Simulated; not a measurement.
**Transmission past a defect: (2,2) C nanotube, Al in place of one C**

What does the defect do to the conductance?

Method: DFT PBE, plane waves, PAW; relaxation of a wire's period, in the first sound run; inputs show where later runs differ.

### 1. Starting point

The cell holds 8 atoms: 8 C. Its edges and angles: a = 9.512 Å, b = 9.512 Å, c = 2.460 Å, α = 90.0°, β = 90.0°, γ = 90.0°. Vacuum lies along a and b. The structure's axis is c.

### 2. Relaxing the period

Band widths follow the bond lengths, so the wire is relaxed first. The atoms and the third cell vector are free; the box across stays fixed as vacuum. A Fermi-Dirac smearing is set since the result may be a metal. The pressure printed is a third of the stress's trace over the whole box, vacuum included; only the stress along the axis is relaxed.

Contents of input.yaml:

```yaml
crystal:
  lattice:
    - [9.512, 0.0, 0.0]
    - [0.0, 9.512, 0.0]
    - [0.0, 0.0, 2.4595121467]
  atoms:
    - { symbol: C, position: [0.571278403, 0.623457807, 0.0] }
    - { symbol: C, position: [0.642556795, 0.500000012, 0.0] }
    - { symbol: C, position: [0.376542217, 0.571278403, 0.5] }
    - { symbol: C, position: [0.500000012, 0.642556795, 0.5] }
    - { symbol: C, position: [0.500000012, 0.35744323, 0.5] }
    - { symbol: C, position: [0.623457807, 0.428721621, 0.5] }
    - { symbol: C, position: [0.35744323, 0.500000012, 0.0] }
    - { symbol: C, position: [0.428721621, 0.376542217, 0.0] }
kpoints:
  mp_grid: { grid: [1, 1, 33] }
scf:
  occupations: { method: fermi_dirac, width: 0.05 }
hamiltonian:
  xc: pbe
relax:
  cell: { fix: [a, b, alpha, beta, gamma] }
  max_steps: 60
```

Run with:

```sh
dft run input.yaml --threads 8 --pin off --max-ram 16384MiB --backend cpu --events-out ev --progress --plain --runs-dir out
```

Numbers of over 12 decimals in the logs are rounded to 6 here.

Output:

```text
Engine: dft, aarch64-unknown-linux-gnu
Pseudopotentials: kind: paw
Pseudopotential: C, paw, valence charge 4, recommended cutoff 420 eV (normal), C.paw
Functional definition: PBE
  parameter kappa = 0.804
  parameter beta = 0.066725
  exchange = pbe_x(kappa = kappa, mu = beta*pi^2/3)
  correlation = pbe_c(beta = beta)
Crystal: 8 atoms, lattice volume = 222.532 Å³
Basis set: ecut = 420 eV, 4313 PW (Γ), exchange–correlation on 128×128×36 points (8 copies of the dense FFT grid, shifted against one another)
Bands: 24, of which v1, the nominal top of the filled ones, is band 16 counted from 1 (15 counted from 0)
Symmetry: 8 space group operations
Space group: P42/m (ITA 84), of the structure as read, at distance tolerance 6.1e-5 Å
k-points: 17 of 33
Non-local potential: C, projectors of the file, l = 0: 2, l = 1: 2, l = 2: 1
PAW form: soft (Blöchl's): semilocal exchange-correlation on the pseudo side does not see the compensation charge
PAW one-centre angular grid: C, 110 points (default); XC on 64 Gauss nodes
Initial density: superposition of atomic densities (neutral atoms: chi_scale 0, normalization atom), corrected by the library's trained network
Initial wavefunctions: pseudopotential atomic-orbital guess
Functional: x = pbe(κ = 0.804, μ = 0.219515), c = pbe(β = 0.066725)
SCF iter   1: F=—  HF=-1997.910842 eV  |F-HF|=—  |Δ(HF+E_count)|=         —  Δρ=7.48e-3  dr2=6.67e-2  ethr=1.77e-3  ⟨swp⟩=8.4  Hψ=2596  notcnv=0  defer=2
preconditioner: auto → LDOS  [metal: Δε(μ)=0.048 eV  Ē_g=13.894 eV  σ=0.050 eV  W_gap=0.23  n_scr=24 (ndim 8)  ℏωp=14.1 eV  f_vac=0.648  D(μ)=4.13/eV (n_scr^D=20)  β→1.0]
SCF iter   2: F=—  HF=-1997.931699 eV  |F-HF|=—  |Δ(HF+E_count)|=   2.09e-2  Δρ=1.84e-3  dr2=6.65e-3  ethr=2.08e-4  ⟨swp⟩=3.9  Hψ=984  notcnv=0  defer=43
SCF iter   3: F=—  HF=-1997.931914 eV  |F-HF|=—  |Δ(HF+E_count)|=   2.15e-4  Δρ=9.83e-4  dr2=4.31e-3  ethr=2.08e-5  ⟨swp⟩=2.3  Hψ=732  notcnv=0  defer=43
SCF iter   4: F=—  HF=-1997.931033 eV  |F-HF|=—  |Δ(HF+E_count)|=   8.82e-4  Δρ=3.49e-4  dr2=3.02e-4  ethr=1.35e-5  ⟨swp⟩=2.2  Hψ=597  notcnv=0  defer=43
SCF iter   5: F=—  HF=-1997.931029 eV  |F-HF|=—  |Δ(HF+E_count)|=   3.81e-6  Δρ=1.18e-4  dr2=5.83e-5  ethr=9.45e-7  ⟨swp⟩=2.5  Hψ=656  notcnv=0  defer=43
SCF iter   6: F=—  HF=-1997.931209 eV  |F-HF|=—  |Δ(HF+E_count)|=   1.80e-4  Δρ=2.31e-5  dr2=2.00e-6  ethr=1.82e-7  ⟨swp⟩=2.4  Hψ=643  notcnv=0  defer=43
SCF iter   7: F=-1997.931209 eV  HF=-1997.931209 eV  |F-HF|=3.83e-8  |Δ(HF+E_count)|=   1.43e-7  Δρ=3.45e-6  dr2=4.25e-8  ethr=3.13e-10  ⟨swp⟩=4.1  Hψ=1906  notcnv=0
SCF 1 converged in 7 iterations: F = -1997.931209 eV  dr2 = 4.25e-8
  greatest PAW one-centre occupation: 0.686 electrons in one spin orbital (limit 2), on the C atom at site 6 (counted from 0), in its partial waves of l = 0
relax step   1: F+E_penalty+E_count = -1997.93120887 eV  Δ(F+E_penalty+E_count) = +0.000e0 eV  max|allowed force component| = 2.184e0 eV/Å  Δτ_max = 0.0000 Å  P = +11.259 GPa  Ω = 222.532 Å³  fix = [a, b, alpha, beta, gamma]  reactions: a +8.410, b +8.410 GPa  (7 SCF iters, dr2 threshold 1.00e-7 eV, accepted)
Crystal: 8 atoms, lattice volume = 228.277 Å³
Basis set: ecut = 420 eV, 4441 PW (Γ), exchange–correlation on 128×128×36 points (8 copies of the dense FFT grid, shifted against one another)
Initial density: handed on by an earlier stage of this run
Initial wavefunctions: those handed on with the density
iter 1 solved again at ethr=1.44e-3 eV; its pass at ethr=3.10e-3 eV (dr2=4.61e-1 eV) is discarded
SCF iter   1: F=—  HF=-1998.874473 eV  |F-HF|=—  |Δ(HF+E_count)|=         —  Δρ=1.24e-2  dr2=4.40e-1  ethr=1.44e-3  ⟨swp⟩=1.2  Hψ=2217  notcnv=0
preconditioner: auto → LDOS  [metal: Δε(μ)=0.015 eV  Ē_g=13.067 eV  σ=0.050 eV  W_gap=0.07  n_scr=24 (ndim 8)  ℏωp=13.9 eV  f_vac=0.646  D(μ)=3.65/eV (n_scr^D=20)  β→1.0]
SCF iter   2: F=—  HF=-1998.802491 eV  |F-HF|=—  |Δ(HF+E_count)|=   7.20e-2  Δρ=8.65e-3  dr2=1.99e-1  ethr=1.38e-3  ⟨swp⟩=2.9  Hψ=801  notcnv=0
SCF iter   3: F=—  HF=-1998.761349 eV  |F-HF|=—  |Δ(HF+E_count)|=   4.11e-2  Δρ=1.80e-3  dr2=1.38e-2  ethr=6.22e-4  ⟨swp⟩=2.5  Hψ=791  notcnv=0  defer=24
SCF iter   4: F=—  HF=-1998.759849 eV  |F-HF|=—  |Δ(HF+E_count)|=   1.50e-3  Δρ=4.96e-4  dr2=1.28e-3  ethr=4.31e-5  ⟨swp⟩=2.1  Hψ=704  notcnv=0  defer=24
SCF iter   5: F=—  HF=-1998.759589 eV  |F-HF|=—  |Δ(HF+E_count)|=   2.60e-4  Δρ=1.01e-4  dr2=4.99e-5  ethr=4.00e-6  ⟨swp⟩=2.2  Hψ=741  notcnv=0  defer=24
SCF iter   6: F=—  HF=-1998.759751 eV  |F-HF|=—  |Δ(HF+E_count)|=   1.62e-4  Δρ=2.24e-5  dr2=1.73e-6  ethr=1.56e-7  ⟨swp⟩=2.2  Hψ=663  notcnv=0  defer=24
SCF iter   7: F=-1998.759752 eV  HF=-1998.759751 eV  |F-HF|=1.27e-7  |Δ(HF+E_count)|=   5.44e-7  Δρ=4.95e-6  dr2=2.55e-8  ethr=2.50e-9  ⟨swp⟩=5.0  Hψ=1521  notcnv=0
SCF 2 converged in 7 iterations: F = -1998.759752 eV  dr2 = 2.55e-8
  greatest PAW one-centre occupation: 0.670 electrons in one spin orbital (limit 2), on the C atom at site 7 (counted from 0), in its partial waves of l = 0
relax step   2: F+E_penalty+E_count = -1998.75975160 eV  Δ(F+E_penalty+E_count) = -8.285e-1 eV  max|allowed force component| = 8.440e-1 eV/Å  Δτ_max = 0.0356 Å  P = +4.146 GPa  Ω = 228.277 Å³  energy of the carried Pulay correction = -5.774e-3 eV  fix = [a, b, alpha, beta, gamma]  reactions: a +2.988, b +2.988 GPa  (7 SCF iters, dr2 threshold 8.00e-7 eV, accepted)
Crystal: 8 atoms, lattice volume = 231.638 Å³
Basis set: ecut = 420 eV, 4537 PW (Γ), exchange–correlation on 128×128×36 points (8 copies of the dense FFT grid, shifted against one another)
iter 1 solved again at ethr=3.68e-4 eV; its pass at ethr=3.10e-3 eV (dr2=1.18e-1 eV) is discarded
SCF iter   1: F=—  HF=-1998.949223 eV  |F-HF|=—  |Δ(HF+E_count)|=         —  Δρ=6.41e-3  dr2=1.14e-1  ethr=3.68e-4  ⟨swp⟩=1.8  Hψ=2060  notcnv=0
preconditioner: auto → LDOS  [metal: Δε(μ)=0.026 eV  Ē_g=12.954 eV  σ=0.050 eV  W_gap=0.13  n_scr=24 (ndim 8)  ℏωp=13.8 eV  f_vac=0.642  D(μ)=4.26/eV (n_scr^D=20)  β→1.0]
SCF iter   2: F=—  HF=-1998.931477 eV  |F-HF|=—  |Δ(HF+E_count)|=   1.77e-2  Δρ=4.67e-3  dr2=5.98e-2  ethr=3.55e-4  ⟨swp⟩=3.2  Hψ=839  notcnv=0
SCF iter   3: F=—  HF=-1998.919716 eV  |F-HF|=—  |Δ(HF+E_count)|=   1.18e-2  Δρ=9.62e-4  dr2=3.87e-3  ethr=1.87e-4  ⟨swp⟩=2.3  Hψ=740  notcnv=0
SCF iter   4: F=—  HF=-1998.919309 eV  |F-HF|=—  |Δ(HF+E_count)|=   4.06e-4  Δρ=2.79e-4  dr2=3.76e-4  ethr=1.21e-5  ⟨swp⟩=2.1  Hψ=759  notcnv=0
SCF iter   5: F=—  HF=-1998.919458 eV  |F-HF|=—  |Δ(HF+E_count)|=   1.49e-4  Δρ=5.97e-5  dr2=2.05e-5  ethr=1.18e-6  ⟨swp⟩=2.2  Hψ=816  notcnv=0  defer=1
[...]
relax step  23: F+E_penalty+E_count = -1998.93606546 eV  Δ(F+E_penalty+E_count) = +1.419e-3 eV  max|allowed force component| = 9.900e-2 eV/Å  Δτ_max = 0.0924 Å  P = -0.453 GPa  Ω = 233.346 Å³  energy of the carried Pulay correction = -1.075e-2 eV  fix = [a, b, alpha, beta, gamma]  (8 SCF iters, dr2 threshold 1.28e-8 eV, rejected (line search))
relax step  24: F+E_penalty+E_count = -1998.93767019 eV  Δ(F+E_penalty+E_count) = -1.859e-4 eV  max|allowed force component| = 5.902e-3 eV/Å  Δτ_max = 0.0170 Å  P = -0.062 GPa  Ω = 233.362 Å³  energy of the carried Pulay correction = -1.076e-2 eV  fix = [a, b, alpha, beta, gamma]  reactions: a -0.082, b -0.082 GPa  (9 SCF iters, accepted)
relax step  25: F+E_penalty+E_count = -1998.93769513 eV  Δ(F+E_penalty+E_count) = -2.494e-5 eV  max|allowed force component| = 5.972e-2 eV/Å  Δτ_max = 0.0796 Å  P = -0.246 GPa  Ω = 233.315 Å³  energy of the carried Pulay correction = -1.072e-2 eV  fix = [a, b, alpha, beta, gamma]  (9 SCF iters, rejected (line search))
relax step  26: F+E_penalty+E_count = -1998.93797623 eV  Δ(F+E_penalty+E_count) = -3.060e-4 eV  max|allowed force component| = 4.632e-3 eV/Å  Δτ_max = 0.0309 Å  P = -0.046 GPa  Ω = 233.331 Å³  energy of the carried Pulay correction = -1.073e-2 eV  fix = [a, b, alpha, beta, gamma]  reactions: a -0.073, b -0.073 GPa  (9 SCF iters, accepted)
relax step  27: F+E_penalty+E_count = -1998.93807989 eV  Δ(F+E_penalty+E_count) = -1.037e-4 eV  max|allowed force component| = 3.278e-2 eV/Å  Δτ_max = 0.0489 Å  P = -0.163 GPa  Ω = 233.352 Å³  energy of the carried Pulay correction = -1.075e-2 eV  fix = [a, b, alpha, beta, gamma]  reactions: a -0.189, b -0.189 GPa  (9 SCF iters, accepted)
relax step  28: F+E_penalty+E_count = -1998.93834062 eV  Δ(F+E_penalty+E_count) = -2.607e-4 eV  max|allowed force component| = 8.778e-3 eV/Å  Δτ_max = 0.0030 Å  P = -0.031 GPa  Ω = 233.279 Å³  energy of the carried Pulay correction = -1.068e-2 eV  fix = [a, b, alpha, beta, gamma]  reactions: a -0.072, b -0.072 GPa  (6 SCF iters, dr2 threshold 6.72e-8 eV, accepted)
relax step  29: F+E_penalty+E_count = -1998.95589935 eV  Δ(F+E_penalty+E_count) = -1.756e-2 eV  max|allowed force component| = 3.770e-3 eV/Å  Δτ_max = 0.0000 Å  P = +0.088 GPa  Ω = 233.279 Å³  fix = [a, b, alpha, beta, gamma]  reactions: a +0.000, b +0.000 GPa  stress off target by 2.65e-1 GPa on what of the cell is left free  SCF on the basis re-selected at this cell (its energy is not comparable with the rows above)  (6 SCF iters)
relax step  30: F+E_penalty+E_count = -1998.95547651 eV  Δ(F+E_penalty+E_count) = +4.228e-4 eV  max|allowed force component| = 1.378e-2 eV/Å  Δτ_max = 0.0062 Å  P = -0.041 GPa  Ω = 233.856 Å³  energy of the carried Pulay correction = -6.434e-4 eV  fix = [a, b, alpha, beta, gamma]  reactions: a +0.010, b +0.010 GPa  (5 SCF iters, dr2 threshold 1.75e-7 eV, accepted)
relax step  31: F+E_penalty+E_count = -1998.95584745 eV  Δ(F+E_penalty+E_count) = -3.709e-4 eV  max|allowed force component| = 7.520e-4 eV/Å  Δτ_max = 0.0061 Å  P = -0.001 GPa  Ω = 233.651 Å³  energy of the carried Pulay correction = -4.137e-4 eV  fix = [a, b, alpha, beta, gamma]  reactions: a -0.001, b -0.001 GPa  (6 SCF iters, dr2 threshold 5.17e-8 eV, accepted)
iter 1 solved again at ethr=1.59e-7 eV; its pass at ethr=3.10e-3 eV (dr2=5.10e-5 eV) is discarded
SCF iter   1: F=—  HF=-1998.956053 eV  |F-HF|=—  |Δ(HF+E_count)|=         —  Δρ=6.30e-6  dr2=1.61e-8  ethr=1.59e-7  ⟨swp⟩=3.8  Hψ=3740  notcnv=0
eigensolver tolerance schedule: the retry pair's looser diagonalisation over-reported the residual by 3156.93 of it (diagonalisation noise at 0.19 of the residual, at the tolerance the schedule requests for it); recorded, not acted on — ethr = c·dr2/N_el stays at c = 1.0e-1
preconditioner: auto → LDOS  [metal: Δε(μ)=0.027 eV  Ē_g=13.027 eV  σ=0.050 eV  W_gap=0.13  n_scr=24 (ndim 8)  ℏωp=13.7 eV  f_vac=0.641  D(μ)=3.46/eV (n_scr^D=20)  β→1.0]
SCF iter   2: F=—  HF=-1998.956156 eV  |F-HF|=—  |Δ(HF+E_count)|=   1.03e-4  Δρ=9.77e-7  dr2=7.46e-10  ethr=5.04e-11  ⟨swp⟩=3.2  Hψ=972  notcnv=0
SCF iter   3: F=—  HF=-1998.956156 eV  |F-HF|=—  |Δ(HF+E_count)|=   2.51e-9  Δρ=2.21e-7  dr2=1.02e-10  ethr=1.00e-12  ⟨swp⟩=5.9  Hψ=1659  notcnv=0
SCF iter   4: F=-1998.956156 eV  HF=-1998.956156 eV  |F-HF|=1.23e-11  |Δ(HF+E_count)|=  5.64e-11  Δρ=8.98e-8  dr2=2.33e-11  ethr=1.00e-12  ⟨swp⟩=5.0  Hψ=1474  notcnv=0
SCF 32 converged in 4 iterations: F = -1998.956156 eV  dr2 = 2.33e-11
relax step  32: F+E_penalty+E_count = -1998.95615568 eV  Δ(F+E_penalty+E_count) = -3.082e-4 eV  max|allowed force component| = 6.513e-4 eV/Å  Δτ_max = 0.0000 Å  P = -0.001 GPa  Ω = 233.651 Å³  fix = [a, b, alpha, beta, gamma]  reactions: a -0.001, b -0.001 GPa  stress off target by 9.01e-5 GPa on what of the cell is left free  SCF on the basis re-selected at this cell (its energy is not comparable with the rows above)  (4 SCF iters)
basis re-selected at this cell: Δ(F+E_penalty+E_count) = -3.082e-4 eV, ΔP = +0.000 GPa vs the last step (what re-selecting the basis moved, of the pressure what is left beyond the Pulay correction that the steps carried, after the strain that the cell walked since its last selection, with what the two solves' SCF thresholds leave and, on support functions, any second-order correction that the steps lacked; it is no m [...]
SCF converged after 4 iterations
Free energy (F): -1998.956156 eV
Harris-Foulkes:  -1998.956156 eV  (|F-HF|=1.23e-11)
Internal energy: -1998.929495 eV  (E = F + TS)
E sigma→0 (E₀):  -1998.942825 eV
Entropy (-TS):   -0.026661 eV (-3.333 meV/atom)
Fermi energy:    -0.938245 eV
--- Per-component energies (eV) ---
  E_band       = -319.328167
  E_kinetic    = 720.558571
  E_local      = -6283.514409  (includes V_loc(G=0)·N_el)
  E_nonlocal   = 216.839896
  E_hartree    = 2775.207747
  E_xc         = -380.330362
  E_vxc        = -470.712134  (∫ρ·V_xc dr)
  E_paw        = -793.540849  (= ΣΔE_a)
  E_vpaw       = -52.915783  (= ΣTr[D̂ρ^β])
  E_aug_tail   = 0.000062  (compensation charges beyond the density's cutoff)
  E_ewald      = 1745.849850
  E_smearing   = -0.026661  (= −TS)
  E_closure    = 0.000000  (closes the sum)
  Σ components = -1998.956156   (vs F -1998.956156, Δ=0.00e0)
--- Forces (eV/Å), atoms counted from 1 ---
  atom   1  C      0.00008290    -0.00065133     0.00000000
  atom   2  C     -0.00030164    -0.00045893     0.00000000
  atom   3  C      0.00065133     0.00008290     0.00000000
  atom   4  C      0.00045893    -0.00030164     0.00000000
  atom   5  C     -0.00045893     0.00030164     0.00000000
  atom   6  C     -0.00065133    -0.00008290     0.00000000
  atom   7  C      0.00030164     0.00045893     0.00000000
  atom   8  C     -0.00008290     0.00065133     0.00000000
  max |Σ_I F_I| component: 6.78e-20 eV/Å
--- Stress (GPa, compression-positive) ---
       -0.001342      -0.000000       0.000000
        0.000000      -0.001342       0.000000
        0.000000       0.000000      -0.000090
  P = ⅓ Tr σ = -0.0009 GPa (-0.009 kbar)
--- Relaxed structure (30 steps of the walk, 26 accepted, 2 SCFs on fresh bases) ---
  F+E_penalty+E_count = -1998.95615568 eV   max|allowed force component| = 6.513e-4 eV/Å   (the final SCF, on the basis selected at the relaxed cell)
  cell:  # Å, volume = 233.6510 Å³
    - [9.512, 0, 0.0]
    - [0, 9.512, 0.0]
    - [0.0, 0.0, 2.582403]
  atoms:
    - { symbol: C, position: [0.620001, 0.586690, 0.0] }
    - { symbol: C, position: [0.636342, 0.442005, 0.0] }
    - { symbol: C, position: [0.413310, 0.620001, 0.5] }
    - { symbol: C, position: [0.557995, 0.636342, 0.5] }
    - { symbol: C, position: [0.442005, 0.363658, 0.5] }
    - { symbol: C, position: [0.586690, 0.379999, 0.5] }
    - { symbol: C, position: [0.363658, 0.557995, 0.0] }
    - { symbol: C, position: [0.379999, 0.413310, 0.0] }
```

Wall time 26 s (8 threads of Arm Neoverse V1, shared host); peak memory 0.66 GiB; 3 min of CPU time.

The steps of the relaxation (22 of 32):

```
step  energy less that of the first step (eV)  largest force component (eV/Å)  pressure (GPa)  volume (Å³)
   1                                   0.0000                          2.1842           11.26       222.53
   2                                  -0.8285                          0.8440            4.15       228.28
   4                                  -0.9964                          0.1179           -0.14       232.73
   5                                  -0.9963                          0.0970           -0.10       234.06
   7                                  -0.9994                          0.0229            0.01       233.32
   8                                  -1.0000                          0.0106           -0.03       233.34
  10                                  -1.0008                          0.0350            0.09       233.18
  11                                  -1.0002                          0.1173           -0.47       233.32
  13                                  -1.0021                          0.0408           -0.18       233.45
  14                                  -1.0022                          0.0794           -0.32       233.44
  16                                  -1.0036                          0.0049           -0.03       233.36
  17                                  -1.0045                          0.0461           -0.18       233.32
  19                                  -1.0052                          0.0388            0.02       233.40
  20                                  -1.0058                          0.0540           -0.24       233.34
  22                                  -1.0063                          0.0143           -0.07       233.36
  23                                  -1.0049                          0.0990           -0.45       233.35
  25                                  -1.0065                          0.0597           -0.25       233.32
  26                                  -1.0068                          0.0046           -0.05       233.33
  28                                  -1.0071                          0.0088           -0.03       233.28
 29*                                  -1.0247                          0.0038            0.09       233.28
  31                                  -1.0246                          0.0008            0.00       233.65
 32*                                  -1.0249                          0.0007            0.00       233.65
```

Relaxation steps marked * repeat the geometry before them on a plane-wave basis chosen anew for their cell, so energy and pressure can jump there. Other such steps can lie between the rows shown. Relaxation steps 9, 11, 23, 25 were tried and not accepted.

Forces are held to the 8 operations that the run works with; a distortion that breaks them can't arise in this run.

```
cell as run  before  after  change
      c (Å)   2.460  2.582  +5.0 %
```

The atoms that moved most (Å, along periodic axes as changes of fractional coordinates times the final cell, across vacuum about the mean position):

| atom | dx | dy | dz | length |
| --- | --- | --- | --- | --- |
| C3 | 0.350 | 0.463 | 0.000 | 0.581 |
| C1 | 0.463 | -0.350 | 0.000 | 0.581 |
| C8 | -0.463 | 0.350 | 0.000 | 0.581 |
| C6 | -0.350 | -0.463 | 0.000 | 0.581 |
| C4 | 0.552 | -0.059 | 0.000 | 0.555 |
| C7 | 0.059 | 0.552 | 0.000 | 0.555 |
| C2 | -0.059 | -0.552 | 0.000 | 0.555 |
| C5 | -0.552 | 0.059 | 0.000 | 0.555 |

Numbers from this step:

| Quantity | Value |
| --- | --- |
| energy at zero smearing | -1998.9428 eV |
| cell length along the wire | 2.582 Å |

The cell's length comes to 2.582 Å with spin left out.

(Continued in part 2 of 4.)

[Logs are printed without paths, hosts, clocks, repeated set-up lines and the standing remarks that a program may print on its own settings, such as how far it seeks lower states.]

[Hosts, paths, dates, database ids (printed as entryN), source tags and the programs' standing remarks are cut or masked in the printed files.]
